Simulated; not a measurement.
Entries from a set of simulations; values are calculated unless marked as measured.

```cif
data_zr2cf2
_symmetry_space_group_name_H-M 'P 1'
_symmetry_Int_Tables_number 1
_cell_length_a 3.2819
_cell_length_b 3.2819
_cell_length_c 39.7362
_cell_angle_alpha 90.000
_cell_angle_beta 90.000
_cell_angle_gamma 120.000
_cell_volume 370.65
loop_
_atom_site_label
_atom_site_type_symbol
_atom_site_fract_x
_atom_site_fract_y
_atom_site_fract_z
_atom_site_occupancy
F1 F 0.33333 0.66667 0.43537 1
Zr2 Zr 0.66667 0.33333 0.46898 1
C3 C 0.00000 0.00000 0.50000 1
Zr4 Zr 0.33333 0.66667 0.53102 1
F5 F 0.66667 0.33333 0.56463 1
_calc_subject 'The Zr2CF2 MXene monolayer between two gates'
_calc_method 'plane-wave DFT, PBE-D3(BJ), built-in PAW (and 2 further levels or steps)'
_calc_program 'unnamed code'
_calc_settings_of_one_run 'cutoff 420 eV, 36×36×1 k-mesh, Fermi-Dirac occupations, smearing width 0.05 eV, 1 layers, stack Zr2CF2 MXene monolayer, gates two, alike, added electrons 0, distance from the layer to a gate 4 Å'
_calc_cost '11 runs, 4.5 min in all on 4 threads of Intel Xeon 6975P-C (Granite Rapids), shared host (the runs of this entry)'
_calc_notes 'The program’s warnings: xc potential rough in thin density. The main runs have no spin polarisation; a magnetic state could lie lower and would change these results. Spin-orbit coupling is left out. The MXene’s terminations sit over the metal atoms of its far layer; the site over carbon or nitrogen, which some compounds prefer, was not run.'
_calc_gap_with_uncharged_gates 'none'
_calc_gate_voltage_at_11x1e13_holes_per_cm2 '-3.93 V'
_calc_fermi_level_shift_at_11x1e13_holes_per_cm2 '-0.09 eV'
_calc_gate_voltage_at_6x1e13_electrons_per_cm2 '+2.13 V'
_calc_fermi_level_shift_at_6x1e13_electrons_per_cm2 '+0.05 eV'
_calc_total_capacitance_near_9x1e13_holes_per_cm2 '4.47 µF/cm²'
```

[Logs are printed without paths, hosts, clocks, repeated set-up lines and the standing remarks that a program may print on its own settings, such as how far it seeks lower states.]

[Hosts, paths, dates, database ids (printed as entryN), source tags and the programs' standing remarks are cut or masked in the printed files.]

[Maps of the electrostatic potential energy from the program leave out the sawtooth potential of an applied field or a dipole correction, so their vacuum need not be flat; planar profiles and work functions include it.]
